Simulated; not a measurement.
# Converging the field response of a RbCl (001) film, part 3 of 3

Which settings does the induced dipole of a RbCl (001) film need, and which can be cut?

Plane-wave DFT, PBE, built-in PAW (the session's first sound run).

So far, equivalent conductor thickness p/(ε₀AE) (Å): step 2 (run, setting first choice, PBE) 9.57; step 16 (run, box 31.2 Å (run 5), PBE) 9.58; step 17 (run, box 31.2 Å (run 6), PBE) 9.58; step 18 (run, box 31.2 Å (run 7), PBE) 9.57; step 19 (LDA) 9.75.

## 20. Run, box 31.2 Å (run 9)

This step: plane-wave DFT, PBE, norm-conserving.

input.yaml

```yaml
crystal:
  lattice:
    - [4.65276262, 0.0, 0.0]
    - [0.0, 4.65276262, 0.0]
    - [0.0, 0.0, 31.16]
  atoms:
    - { symbol: Rb, position: [0.5, 0.5, 0.2888318357] }
    - { symbol: Cl, position: [0.0, 0.0, 0.2888318357] }
    - { symbol: Rb, position: [0.0, 0.0, 0.3944159178] }
    - { symbol: Cl, position: [0.5, 0.5, 0.3944159178] }
    - { symbol: Rb, position: [0.5, 0.5, 0.5] }
    - { symbol: Cl, position: [0.0, 0.0, 0.5] }
    - { symbol: Rb, position: [0.0, 0.0, 0.6055840822] }
    - { symbol: Cl, position: [0.5, 0.5, 0.6055840822] }
    - { symbol: Rb, position: [0.5, 0.5, 0.7111681643] }
    - { symbol: Cl, position: [0.0, 0.0, 0.7111681643] }
kpoints:
  mp_grid: { grid: [6, 6, 1] }
hamiltonian:
  xc: pbe
  pseudopotentials: { kind: nc }
scf:
  occupations: { method: fixed }
  convergence: { dr2_threshold: 1.0e-10 }
efield:
  axis: 3
  dipole_correction: true
  ramp_position: 0.97
  ramp_width: 0.06
  amplitude: 0.1
output:
  write_potential: true
  write_density: true
  volumetric_format: npy
```

On the command line:

```
> dft run input.yaml --threads 4 --pin off --max-ram 6144MiB --backend cpu --events-out ev --progress --plain --runs-dir out
```

Numbers of over 12 decimals in the logs are rounded to 6 here.

Log:

```text
[...]
Crystal: 10 atoms, lattice volume = 674.558 Å³
Basis set: ecut = 789.130201 eV, 33979 PW (Γ)
Bands: 50, of which v1, the nominal top of the filled ones, is band 40 counted from 1 (39 counted from 0)
Symmetry: 8 space group operations
k-points: 10 of 36
[...]
k-point 0: bands = [... 36 lower, -2.2276, -2.1043, -1.9400, -1.9400, 2.3112, 2.9079, 3.2142, 3.5832, ... 6 higher]
  k-point 1: bands = [... 36 lower, -2.2978, -2.1162, -2.0870, -2.0110, 2.5811, 3.2588, 3.5024, 3.8442, ... 6 higher]
  k-point 2: bands = [... 36 lower, -2.4332, -2.3471, -2.1474, -2.1008, 3.2230, 4.0498, 4.2287, 4.5102, ... 6 higher]
  k-point 9: bands = [... 36 lower, -2.3829, -2.1066, -2.1066, -2.0372, 3.9971, 3.9971, 4.5007, 4.5007, ... 6 higher]
[key lines of the parts left out:]
SCF converged after 11 iterations
Free energy (F): -5923.568055 eV
Fermi energy:    -1.940044 eV
Dipole field:    D = 0.030732 V/Å  (p = 0.114563 e·Å, saw-weighted, corrected)
```

Wall time 60 s (4 threads of Arm Neoverse N1, shared host); peak memory 2.3 GiB.

The dipole corresponds to a conductor 9.576 Å thick, +0.03 % from the first choice, at 3.2 times its CPU time.

## 21. Run, box 31.2 Å (run 10)

This step: plane-wave DFT, PBE, JTH PAW.

Changes to input.yaml since step 20:

```diff
@@ -20,3 +20,3 @@
   xc: pbe
-  pseudopotentials: { kind: nc }
+  pseudopotentials: { kind: paw, source: jth }
 scf:
```

Log:

```text
[...]
k-point 0: bands = [... 36 lower, -2.2031, -2.0804, -1.9149, -1.9149, 2.3234, 2.9198, 3.2176, 3.5724, ... 6 higher]
  k-point 1: bands = [... 36 lower, -2.2725, -2.0917, -2.0623, -1.9849, 2.5939, 3.2715, 3.5015, 3.8326, ... 6 higher]
  k-point 2: bands = [... 36 lower, -2.4063, -2.3213, -2.1197, -2.0764, 3.2378, 4.0688, 4.2163, 4.5035, ... 6 higher]
  k-point 9: bands = [... 36 lower, -2.3609, -2.0839, -2.0839, -2.0132, 4.0698, 4.0698, 4.5726, 4.5726, ... 6 higher]
[key lines of the parts left out:]
SCF converged after 11 iterations
Free energy (F): -21737.048479 eV
Fermi energy:    -1.914928 eV
Dipole field:    D = 0.030648 V/Å  (p = 0.114251 e·Å, saw-weighted, corrected)
```

The job ended after 69 s (4 threads; peak memory 2.9 GiB; 4.5 min of CPU time).

The dipole corresponds to a conductor 9.550 Å thick, -0.24 % from the first choice, at 3.6 times its CPU time.

## 22. Comparing the runs

Times are for 4 threads of Arm Neoverse N1, shared host. Results by setting:

```
no.                        setting  equivalent conductor thickness p/(ε₀AE) (Å)   time  memory (GiB)
  1                   first choice                                        9.573   19 s           1.1
  2                  cutoff 250 eV                                        9.573  8.5 s          0.63
  3                  cutoff 330 eV                                        9.574   14 s          0.84
  4                  cutoff 600 eV                                        9.574   34 s           1.7
  5                       mesh 1x1                                        10.18    2 s          0.47
  6                       mesh 2x2                                        9.591  4.1 s           0.8
  7                       mesh 3x3                                        9.574  6.4 s          0.74
  8                     mesh 12x12                                        9.573   60 s           1.6
  9                    vacuum 10 Å                                        9.566   14 s          0.87
 10                    vacuum 14 Å                                        9.574   17 s          0.99
 11                    vacuum 26 Å                                        9.574   25 s           1.3
 12                field 0.005 V/Å                                        9.573   20 s           1.1
 13                 field 0.03 V/Å                                        9.573   19 s           1.1
 14                  field 0.3 V/Å                                        9.581   20 s           1.1
 15         SCF threshold 1e-04 eV                                        9.575   17 s           1.1
 16         SCF threshold 1e-06 eV                                        9.577   18 s           1.1
 17         SCF threshold 1e-08 eV                                        9.573   18 s           1.1
 18       LDA, built-in PAW (420 eV)                                        9.746   19 s           1.1
 19  PBE, norm-conserving (789 eV)                                        9.576   60 s           2.3
 20          PBE, JTH PAW (930 eV)                                        9.550   69 s           2.9
```

## 23. Outcome

```yaml
equivalent_conductor_thickness_first_choice: 9.573 Å
equivalent_conductor_thickness_cutoff_600_ev: 9.574 Å
equivalent_conductor_thickness_mesh_1x1: 10.18 Å
equivalent_conductor_thickness_vacuum_26_a: 9.574 Å
equivalent_conductor_thickness_lda_dft_paw_420_ev: 9.746 Å
```

The first choice gives 9.57 Å. Numerical settings off by more than 1 % against it: mesh 1x1 (+6.4 %). The cheapest single change that stays within 0.5 % is mesh 2x2, at 20 % of the CPU time. Functionals and files move it by +1.8 % (LDA, built-in PAW (420 eV)), under 0.1 % (PBE, norm-conserving (789 eV)) and -0.2 % (PBE, JTH PAW (930 eV)). The film is symmetric and its atoms are held, so the dipole is the electronic response to the field alone. Times of a few seconds on a shared host rank the settings only roughly. In 1 run of the series (vacuum 10 Å) the program warns that electrons reach the sawtooth's ramp, which makes dipole and work function less sure.

[Logs are printed without paths, hosts, clocks, repeated set-up lines and the standing remarks that a program may print on its own settings, such as how far it seeks lower states.]

[Hosts, paths, dates, database ids (printed as entryN), source tags and the programs' standing remarks are cut or masked in the printed files.]

[Maps of the electrostatic potential energy from the program leave out the sawtooth potential of an applied field or a dipole correction, so their vacuum need not be flat; planar profiles and work functions include it.]
